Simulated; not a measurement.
**Straining TiO2 (Pbcn): density functionals against G0W0**

Does the cheap functional get the change of gap under strain right for TiO2 (Pbcn)?

Method: a semilocal functional, HSE06 and G0W0, plane waves, PAW.

### 1. The structure

It takes space group Pbcn (No. 60, orthorhombic). The conventional cell has a = 4.545 Å, b = 5.520 Å, c = 4.909 Å, α = 90.00°, β = 90.00°, γ = 90.00°. Nearest to Ti lie 6 O at 1.88 to 2.09 Å. Nearest to O lie 3 Ti at 1.88 to 2.09 Å. Farther neighbours and most contacts between anions are not listed.

The start is the Materials Project's (PBE, PBE+U or r2SCAN) relaxed structure. This is not the form that TiO2 usually takes at ambient conditions.

### 2. Unstrained: relaxing the ions

Gaps follow bond lengths, so the structure is brought to rest first.

This step: DFT, LDA, plane waves, PAW; PAW set soft_1.

Contents of input.yaml:

```yaml
crystal:
  lattice:
    - [4.54534955, 0.0, 0.0]
    - [0.0, 5.51961944, 0.0]
    - [0.0, 0.0, 4.90919686]
  atoms:
    - { symbol: Ti, position: [0.5, 0.67299093, 0.75] }
    - { symbol: Ti, position: [0.0, 0.82700907, 0.25] }
    - { symbol: Ti, position: [0.5, 0.32700907, 0.25] }
    - { symbol: Ti, position: [0.0, 0.17299093, 0.75] }
    - { symbol: O, position: [0.72854938, 0.61827536, 0.08135092] }
    - { symbol: O, position: [0.22854938, 0.88172464, 0.91864908] }
    - { symbol: O, position: [0.77145062, 0.88172464, 0.58135092] }
    - { symbol: O, position: [0.27145062, 0.61827536, 0.41864908] }
    - { symbol: O, position: [0.72854938, 0.38172464, 0.58135092] }
    - { symbol: O, position: [0.22854938, 0.11827536, 0.41864908] }
    - { symbol: O, position: [0.77145062, 0.11827536, 0.08135092] }
    - { symbol: O, position: [0.27145062, 0.38172464, 0.91864908] }
kpoints:
  mp_grid: { grid: [4, 4, 4] }
hamiltonian:
  xc: lda
  pseudopotentials: { kind: paw, paw: { folder: soft_1 }, xc_functional: pbe }
scf:
  occupations: { method: fermi_dirac, width: 0.02 }
relax:
  f_tol: 0.01
output:
  write_density: true
  write_potential: true
  elf: true
  volumetric_format: npy
```

The run is started by

```sh
dft run input.yaml --threads 2 --pin off --max-ram 92160MiB --backend cuda --events-out ev --progress --plain --runs-dir out --devices 1 --max-vram 13GiB
```

Numbers of over 12 decimals in the logs are rounded to 6 here.

The log of the run:

```text
GPUs: using 1 of 1 available (devices: 1).
Engine: dft, x86_64-unknown-linux-gnu
Pseudopotentials: kind: paw
Pseudopotential: Ti, paw, valence charge 12, recommended cutoff 420 eV (normal), soft_1/Ti.paw
Pseudopotential: O, paw, valence charge 6, recommended cutoff 420 eV (normal), soft_1/O.paw
Functional definition: SPW92
  exchange = slater_x
  correlation = pw_c
device memory: the entry about to start is reckoned to put 2.4 GiB on a device that reports 32.1 GiB free (of which the cap on the GPU budget leaves the run 13.0 GiB)
GPU FFT provider: cuFFT
GPU libraries: cuBLAS 13.8.2, cuFFT 12.4.0, cuSOLVER 12.3.4
Crystal: 12 atoms, lattice volume = 123.165 Å³
Basis set: ecut = 420 eV, 2417 PW (Γ)
Bands: 60, of which v1, the nominal top of the filled ones, is band 48 counted from 1 (47 counted from 0)
Symmetry: 8 space group operations
Space group: Pbcn (ITA 60), of the structure as read, at distance tolerance 5.0e-5 Å
k-points: 27 of 64
Non-local potential: Ti, projectors of the file, l = 0: 3, l = 1: 2, l = 2: 3, l = 3: 1
Non-local potential: O, projectors of the file, l = 0: 2, l = 1: 2, l = 2: 1
PAW form: soft (Blöchl's): semilocal exchange-correlation on the pseudo side does not see the compensation charge
PAW frozen core: Ti, regenerated for the run's functional, and the local potential with it (the file was generated under x = pbe(κ = 0.804, μ = 0.219515), c = pbe(β = 0.066725))
PAW frozen core: O, regenerated for the run's functional, and the local potential with it (the file was generated under x = pbe(κ = 0.804, μ = 0.219515), c = pbe(β = 0.066725))
PAW one-centre angular grid: Ti, 590 points (default); XC on 64 Gauss nodes
PAW one-centre angular grid: O, 110 points (default); XC on 64 Gauss nodes
Initial density: superposition of atomic densities (chi_scale 0.1, normalization cell, long waves kept (reshape's long-wave potential 0.00 eV rms))
Initial wavefunctions: pseudopotential atomic-orbital guess
GPU buffer pool allocated for 46080 grid points (all kernels)
GPU transforms: local potential and band sums: pruned to the plane-wave sphere, on 32×40×36
Functional: x = slater, c = lda
SCF iter   1: F=—  HF=-14261.211267 eV  |F-HF|=—  |Δ(HF+E_count)|=         —  Δρ=5.28e-2  dr2=2.96e0  ethr=3.10e-3  ⟨swp⟩=6.0  Hψ=5201  notcnv=0
preconditioner: auto → Resta (q_TF=auto, 2.617 Å⁻¹)  ε∞=8.9  [insulator: Δε(μ)=2.611 eV  Ē_g=9.551 eV  σ=0.020 eV  W_gap=1.00  n_scr=34 (ndim 8)  ℏωp=26.8 eV  f_vac=0.000  D(μ)=0.00/eV (n_scr^D=0)  ε∞_Penn≈8.9]
SCF iter   2: F=—  HF=-14260.977394 eV  |F-HF|=—  |Δ(HF+E_count)|=   2.34e-1  Δρ=3.05e-2  dr2=9.59e-1  ethr=3.08e-3  ⟨swp⟩=2.0  Hψ=2015  notcnv=0  defer=107
[...]
NSCF: frozen V_eff on 27 k-points, pencils in batches of 32, up to order 240
[...]
SCF converged after 2 iterations
Free energy (F): -14260.824789 eV
Harris-Foulkes:  -14260.824789 eV  (|F-HF|=7.09e-9)
Internal energy: -14260.824789 eV  (E = F + TS)
E sigma→0 (E₀):  -14260.824789 eV
Fermi energy:    9.801678 eV
--- Per-component energies (eV) ---
  E_band       = -783.196530
  E_kinetic    = 2451.215470
  E_local      = -6229.285916  (includes V_loc(G=0)·N_el)
  E_nonlocal   = 679.286879
  E_hartree    = 2329.415884
  E_xc         = -1024.971349
  E_vxc        = -1305.932965  (∫ρ·V_xc dr)
  E_paw        = -5178.308568  (= ΣΔE_a)
  E_vpaw       = -1037.322196  (= ΣTr[D̂ρ^β])
  E_aug_tail   = 0.005979  (compensation charges beyond the density's cutoff)
  E_ewald      = -7290.262342
  E_core_change = 2.079174  (= ΣΔE_core)
  E_smearing   = -0.000000  (= −TS)
  E_closure    = 0.000000  (closes the sum)
  Σ components = -14260.824789   (vs F -14260.824789, Δ=0.00e0)
--- Forces (eV/Å), atoms counted from 1 ---
  atom   1  Ti    -0.00000000    -0.00207113     0.00000000
  atom   2  Ti    -0.00000000     0.00207113     0.00000000
  atom   3  Ti    -0.00000000     0.00207113     0.00000000
  atom   4  Ti    -0.00000000    -0.00207113     0.00000000
  atom   5  O     -0.00276583    -0.00042540    -0.00021295
  atom   6  O     -0.00276583     0.00042540     0.00021295
  atom   7  O      0.00276583     0.00042540    -0.00021295
  atom   8  O      0.00276583    -0.00042540     0.00021295
  atom   9  O     -0.00276583     0.00042540    -0.00021295
  atom  10  O     -0.00276583    -0.00042540     0.00021295
  atom  11  O      0.00276583    -0.00042540    -0.00021295
  atom  12  O      0.00276583     0.00042540     0.00021295
  max |Σ_I F_I| component: 1.17e-17 eV/Å
--- Band table (eV; the first three rows and the last of 27) ---
  k-point 0: bands = [... 44 lower, 7.9239, 8.1148, 8.5148, 8.5424, 11.1292, 11.1498, 11.2990, 11.3010, ... 8 higher]
  k-point 1: bands = [... 44 lower, 7.6703, 8.1825, 8.3247, 8.4094, 11.2021, 11.2975, 11.3213, 11.3277, ... 8 higher]
  k-point 2: bands = [... 44 lower, 8.0799, 8.0799, 8.2211, 8.2211, 11.0714, 11.0714, 11.5167, 11.5167, ... 8 higher]
  k-point 26: bands = [... 44 lower, 7.6745, 7.6745, 7.6745, 7.6745, 11.5102, 11.5102, 11.5102, 11.5102, ... 8 higher]
--- Relaxed structure (6 steps of the walk, 6 accepted, 0 SCFs on fresh bases) ---
  F+E_penalty+E_count = -14260.82478908 eV   max|allowed force component| = 2.766e-3 eV/Å
  atoms:
    - { symbol: Ti, position: [0.5, 0.673543, 0.750000] }
    - { symbol: Ti, position: [0, 0.826457, 0.25] }
    - { symbol: Ti, position: [0.5, 0.326457, 0.25] }
    - { symbol: Ti, position: [0, 0.173543, 0.750000] }
    - { symbol: O, position: [0.726715, 0.621446, 0.082239] }
    - { symbol: O, position: [0.226715, 0.878554, 0.917761] }
    - { symbol: O, position: [0.773285, 0.878554, 0.582239] }
    - { symbol: O, position: [0.273285, 0.621446, 0.417761] }
    - { symbol: O, position: [0.726715, 0.378554, 0.582239] }
    - { symbol: O, position: [0.226715, 0.121446, 0.417761] }
    - { symbol: O, position: [0.773285, 0.121446, 0.082239] }
    - { symbol: O, position: [0.273285, 0.378554, 0.917761] }
```

Run time: 17 s. Hardware: 1 × NVIDIA H100 80GB HBM3 (shared by 6 runs) with 2 threads of AMD EPYC 7R13 (Zen 3), shared host; peak memory 1 GiB.

Relaxation path:

| step | energy less that of the first step (eV) | largest force component (eV/Å) |
| --- | --- | --- |
| 1 | 0.0000 | 0.1273 |
| 2 | -0.0078 | 0.0735 |
| 3 | -0.0101 | 0.0375 |
| 4 | -0.0104 | 0.0213 |
| 5 | -0.0106 | 0.0028 |
| 6 | -0.0106 | 0.0028 |

The run keeps the 8 symmetry operations that it works with, so distortions that break them were not tested.

The atoms that moved most (Å):

| atom | dx | dy | dz | length |
| --- | --- | --- | --- | --- |
| O10 | -0.008 | 0.018 | -0.004 | 0.020 |
| O11 | 0.008 | 0.018 | 0.004 | 0.020 |
| O12 | 0.008 | -0.018 | -0.004 | 0.020 |
| O9 | -0.008 | -0.018 | 0.004 | 0.020 |
| O8 | 0.008 | 0.018 | -0.004 | 0.020 |
| O6 | -0.008 | -0.018 | -0.004 | 0.020 |
| O7 | 0.008 | -0.018 | 0.004 | 0.020 |
| O5 | -0.008 | 0.018 | 0.004 | 0.020 |

The relaxed structure:

```cif
data_structure
_symmetry_space_group_name_H-M 'P 1'
_symmetry_Int_Tables_number 1
_cell_length_a 4.5453
_cell_length_b 5.5196
_cell_length_c 4.9092
_cell_angle_alpha 90.000
_cell_angle_beta 90.000
_cell_angle_gamma 90.000
_cell_volume 123.16
loop_
_atom_site_label
_atom_site_type_symbol
_atom_site_fract_x
_atom_site_fract_y
_atom_site_fract_z
_atom_site_occupancy
Ti1 Ti 0.50000 0.67354 0.75000 1
Ti2 Ti 0.00000 0.82646 0.25000 1
Ti3 Ti 0.50000 0.32646 0.25000 1
Ti4 Ti 0.00000 0.17354 0.75000 1
O5 O 0.72671 0.62145 0.08224 1
O6 O 0.22671 0.87855 0.91776 1
O7 O 0.77329 0.87855 0.58224 1
O8 O 0.27329 0.62145 0.41776 1
O9 O 0.72671 0.37855 0.58224 1
O10 O 0.22671 0.12145 0.41776 1
O11 O 0.77329 0.12145 0.08224 1
O12 O 0.27329 0.37855 0.91776 1
```

### 3. Unstrained: LDA

Contents of input.yaml:

```yaml
crystal:
  lattice:
    - [4.54534955, 0.0, 0.0]
    - [0.0, 5.51961944, 0.0]
    - [0.0, 0.0, 4.90919686]
  atoms:
    - { symbol: Ti, position: [0.5, 0.6735433344, 0.75] }
    - { symbol: Ti, position: [0.0, 0.8264566656, 0.25] }
    - { symbol: Ti, position: [0.5, 0.3264566656, 0.25] }
    - { symbol: Ti, position: [0.0, 0.1735433344, 0.75] }
    - { symbol: O, position: [0.7267146829, 0.6214461128, 0.0822389199] }
    - { symbol: O, position: [0.2267146829, 0.8785538872, 0.9177610801] }
    - { symbol: O, position: [0.7732853171, 0.8785538872, 0.5822389199] }
    - { symbol: O, position: [0.2732853171, 0.6214461128, 0.4177610801] }
    - { symbol: O, position: [0.7267146829, 0.3785538872, 0.5822389199] }
    - { symbol: O, position: [0.2267146829, 0.1214461128, 0.4177610801] }
    - { symbol: O, position: [0.7732853171, 0.1214461128, 0.0822389199] }
    - { symbol: O, position: [0.2732853171, 0.3785538872, 0.9177610801] }
kpoints:
  mp_grid: { grid: [6, 4, 6] }
  band_path:
    path:
      - [0.0, 0.0, 0.0]
      - [0.5, 0.0, 0.0]
      - [0.5, 0.5, 0.0]
      - [0.0, 0.5, 0.0]
      - [0.0, 0.0, 0.5]
      - [0.5, 0.0, 0.5]
      - [0.5, 0.5, 0.5]
      - [0.0, 0.5, 0.5]
    npoints: 1
hamiltonian:
  xc: lda
  pseudopotentials: { kind: paw, paw: { folder: soft_1 }, xc_functional: pbe }
scf:
  occupations: { method: fermi_dirac, width: 0.02 }
  n_extra_bands: 8
output:
  eigenvalues: true
  forces: true
  stress: true
```

The log of the run:

```text
[...]
GPUs: using 1 of 1 available (devices: 1).
[...]
GPU FFT provider: cuFFT
GPU libraries: cuBLAS 13.8.2, cuFFT 12.4.0, cuSOLVER 12.3.4
Crystal: 12 atoms, lattice volume = 123.165 Å³
Basis set: ecut = 420 eV, 2417 PW (Γ)
Bands: 56, of which v1, the nominal top of the filled ones, is band 48 counted from 1 (47 counted from 0)
Symmetry: 8 space group operations
[...]
k-points: 48 of 144
[...]
GPU buffer pool allocated for 46080 grid points (all kernels)
[...]
SCF iter   1: F=—  HF=-14261.244292 eV  |F-HF|=—  |Δ(HF+E_count)|=         —  Δρ=5.31e-2  dr2=3.00e0  ethr=3.10e-3  ⟨swp⟩=5.0  Hψ=8831  notcnv=0
[...]
SCF iter   8: F=-14260.825138 eV  HF=-14260.825138 eV  |F-HF|=4.21e-9  |Δ(HF+E_count)|=   1.87e-7  Δρ=5.27e-6  dr2=2.48e-8  ethr=1.04e-10  ⟨swp⟩=8.2  Hψ=11474  notcnv=0
SCF 1 converged in 8 iterations: F = -14260.825138 eV  dr2 = 2.48e-8
[...]
NSCF: frozen V_eff on 8 k-points
SCF converged after 8 iterations
Free energy (F): -14260.825138 eV
[...]
Internal energy: -14260.825138 eV  (E = F + TS)
E sigma→0 (E₀):  -14260.825138 eV
Fermi energy:    9.800738 eV
[...]
--- Forces (eV/Å), atoms counted from 1 ---
  atom   1  Ti     0.00000000    -0.00212776     0.00000000
  atom   2  Ti     0.00000000     0.00212776     0.00000000
  atom   3  Ti     0.00000000     0.00212776     0.00000000
  atom   4  Ti     0.00000000    -0.00212776     0.00000000
  atom   5  O     -0.00272142    -0.00035199    -0.00025177
  atom   6  O     -0.00272142     0.00035199     0.00025177
  atom   7  O      0.00272142     0.00035199    -0.00025177
  atom   8  O      0.00272142    -0.00035199     0.00025177
  atom   9  O     -0.00272142     0.00035199    -0.00025177
  atom  10  O     -0.00272142    -0.00035199     0.00025177
  atom  11  O      0.00272142    -0.00035199    -0.00025177
  atom  12  O      0.00272142     0.00035199     0.00025177
  max |Σ_I F_I| component: 1.73e-17 eV/Å
--- Stress (GPa, compression-positive) ---
       -8.256626       0.000000       0.000000
        0.000000      -8.310681       0.000000
        0.000000       0.000000      -9.113874
  P = ⅓ Tr σ = -8.5604 GPa (-85.604 kbar)
--- Band table (eV; the first three rows and the last of 48) ---
  k-point 0: bands = [... 44 lower, 7.9239, 8.1148, 8.5147, 8.5423, 11.1292, 11.1498, 11.2989, 11.3010, ... 4 higher]
  k-point 1: bands = [... 44 lower, 7.7841, 8.0973, 8.4280, 8.4683, 11.2276, 11.2366, 11.2539, 11.3448, ... 4 higher]
  k-point 2: bands = [... 44 lower, 7.7351, 8.2320, 8.2411, 8.3253, 11.1427, 11.1907, 11.4130, 11.4252, ... 4 higher]
  k-point 47: bands = [... 44 lower, 7.6744, 7.6744, 7.6744, 7.6744, 11.5101, 11.5101, 11.5101, 11.5101, ... 4 higher]
```

The job ended after 14 s (1 × NVIDIA H100 80GB HBM3 (shared by 6 runs) with 2 threads; peak memory 0.97 GiB; 23 s of CPU time).

Reading the cycles: dr2 is the Hartree energy of the density residual (eV), the measure of convergence; HF is the Harris–Foulkes estimate of the energy, which meets the free energy F at convergence.

Numbers from this step:

* pressure: -8.560 GPa
* gap: 2.529 eV
* valence top at: Γ
* conduction bottom at: Z
* least direct gap: 2.587 eV

The gap is indirect, with the least direct gap 0.06 eV higher. The pressure of -9 GPa says that this functional would shrink the cell; it is kept.

### 4. Unstrained: G0W0

G0W0 replaces the xc potential by the self-energy, built once from these orbitals. Only a window of levels is corrected, while the sums run over the empty bands that the input names. This step takes PAW set soft_1 files.

This step: G0W0 on LDA, plane waves, PAW; PAW set soft_1.

input.yaml, the sections that differ from step 3:

```yaml
kpoints:
  mp_grid: { grid: [4, 2, 4] }
scf:
  occupations: { method: fixed }
gw:
  n_empty_bands: 463
  ecut_chi: 140
  qp_bands: [v4, c4]
  qp_kpoints: band_edges
  screening: { model: contour_deformation }
# crystal, hamiltonian: as in step 3
# output: removed
```

The log of the run:

```text
GPUs: using 1 of 1 available (devices: 1).
[...]
GPU FFT provider: cuFFT
GPU libraries: cuBLAS 13.8.2, cuFFT 12.4.0, cuSOLVER 12.3.4
Crystal: 12 atoms, lattice volume = 123.165 Å³
Basis set: ecut = 420 eV, 2417 PW (Γ)
Bands: 60, of which v1, the nominal top of the filled ones, is band 48 counted from 1 (47 counted from 0)
Symmetry: 8 space group operations
[...]
k-points: 18 of 32
[...]
GPU buffer pool allocated for 46080 grid points (all kernels)
[...]
SCF iter   1: F=—  HF=-14261.235563 eV  |F-HF|=—  |Δ(HF+E_count)|=         —  Δρ=5.31e-2  dr2=3.01e0  ethr=3.10e-3  ⟨swp⟩=3.1  Hψ=3083  notcnv=0  defer=120
[...]
SCF iter   8: F=-14260.813966 eV  HF=-14260.813966 eV  |F-HF|=5.52e-8  |Δ(HF+E_count)|=   1.67e-7  Δρ=9.47e-6  dr2=9.24e-8  ethr=1.04e-10  ⟨swp⟩=8.3  Hψ=4237  notcnv=0
SCF 1 converged in 8 iterations: F = -14260.813966 eV  dr2 = 9.24e-8
[...]
G₀W₀ screening: q 1/18
[... further progress lines ...]
SCF converged after 8 iterations
Free energy (F): -14260.813966 eV
[...]
Internal energy: -14260.813966 eV  (E = F + TS)
E sigma→0 (E₀):  -14260.813966 eV
Fermi energy:    8.543953 eV
[...]
--- Band table (eV; the first three rows and the last of 18) ---
  k-point 0: bands = [... 44 lower, 7.9254, 8.1160, 8.5162, 8.5440, 11.1300, 11.1499, 11.2993, 11.3012, ... 8 higher]
  k-point 1: bands = [... 44 lower, 7.6714, 8.1840, 8.3263, 8.4108, 11.2024, 11.2980, 11.3219, 11.3280, ... 8 higher]
  k-point 2: bands = [... 44 lower, 8.0811, 8.0811, 8.2226, 8.2226, 11.0718, 11.0718, 11.5171, 11.5171, ... 8 higher]
  k-point 17: bands = [... 44 lower, 7.6758, 7.6758, 7.6758, 7.6758, 11.5105, 11.5105, 11.5105, 11.5105, ... 8 higher]
--- G₀W₀: contour deformation, 6 samples at zero and on the imaginary axis and 1 off it, 32 q-points, 463 empty bands' worth ---
  eigenvalues of the whole cell's RPA ε∞ on this k-mesh (on a slab, of 1 + 4πα/V) = 6.5527, 7.5977, 8.0623; static W/v taken at q = 0 is 0.140291
  bands read: the sum over 511 bands ends inside a degenerate multiplet in 13 slots, whose members it reads at an even weight; the widest, k=5: bands 509 to 512 (counted from 1) at 3/4 each
  gw.qp_kpoints: band_edges: 18 of 18 stored k-points solved, in 1 pass; an edge of the gap read off the rows below is read off those points alone
    ik  band        ε_KS         Σx   Σc(E_QP)       V_xc       Z   E_QP_lin       E_QP  E_QP is
     0    45      7.9254   -25.1810     4.4143   -20.6553  0.7045     7.8137     7.8140  root
     0    46      8.1160   -26.0468     4.1871   -21.7592  0.7240     8.0154     8.0156  root
     0    47      8.5162   -25.6739     4.3772   -21.1877  0.7137     8.4070     8.4072  root
     0    48      8.5440   -25.8329     4.6065   -21.1005  0.7115     8.4178     8.4181  root
     0    49     11.1300   -13.5960    -7.2109   -22.3050  0.7176    12.6836    12.6281  root
     0    50     11.1499   -13.7251    -7.1851   -22.4034  0.7171    12.6976    12.6431  root
     0    51     11.2993   -13.6799    -7.3687   -22.5646  0.7148    12.8744    12.8153  root
     0    52     11.3012   -13.3992    -7.4415   -22.3236  0.7121    12.8420    12.7841  root
[...]
17    49     11.5105   -13.9811    -7.0047   -22.4179  0.7122    12.9971    12.9425  root
    17    50     11.5105   -13.9811    -7.0047   -22.4179  0.7122    12.9971    12.9425  root
    17    51     11.5105   -13.9811    -7.0047   -22.4179  0.7122    12.9971    12.9425  root
    17    52     11.5105   -13.9811    -7.0047   -22.4179  0.7122    12.9971    12.9425  root
```

The job ended after 54 s (1 × NVIDIA H100 80GB HBM3 (shared by 6 runs) with 2 threads; peak memory 2.1 GiB; 94 s of CPU time).

Numbers from this step:

```
bands summed                                 : 511
RPA ε∞ on this mesh (eigenvalues)            : 6.553, 7.598, 8.062
plane waves in the screening matrix          : 463
q-points in the mesh                         : 32
G0W0 gap on the mesh                         : 4.071 eV
k of the valence top                         : 0, 0, 0
k of the conduction bottom                   : 0, 0, -0.5
starting gap on the mesh                     : 2.528 eV
Z at the valence top                         : 0.7115
Z at the conduction bottom                   : 0.7219
least direct G0W0 gap on the computed points : 4.210 eV
```

The gap on the mesh goes from 2.53 eV to 4.07 eV, a correction of +1.54 eV. Between the two edge states, bare exchange in place of the xc potential would open the gap by 12.99 eV, and correlation takes back 11.44 eV.

(Part 1 of 4 ends here.)

[Paths, hosts, dates, memory and timing lines, banners, echoed tables and standing remarks are left out of the program output.]

[Logs are printed without paths, hosts, clocks, repeated set-up lines and the standing remarks that a program may print on its own settings, such as how far it seeks lower states.]

[Runs of the session that timed out or met a known fault of the program may be left out.]

[Cells called generated may have been cut or substituted from an entry of the Crystallography Open Database or the Materials Project.]

[Hosts, paths, dates, database ids (printed as entryN), source tags and the programs' standing remarks are cut or masked in the printed files.]
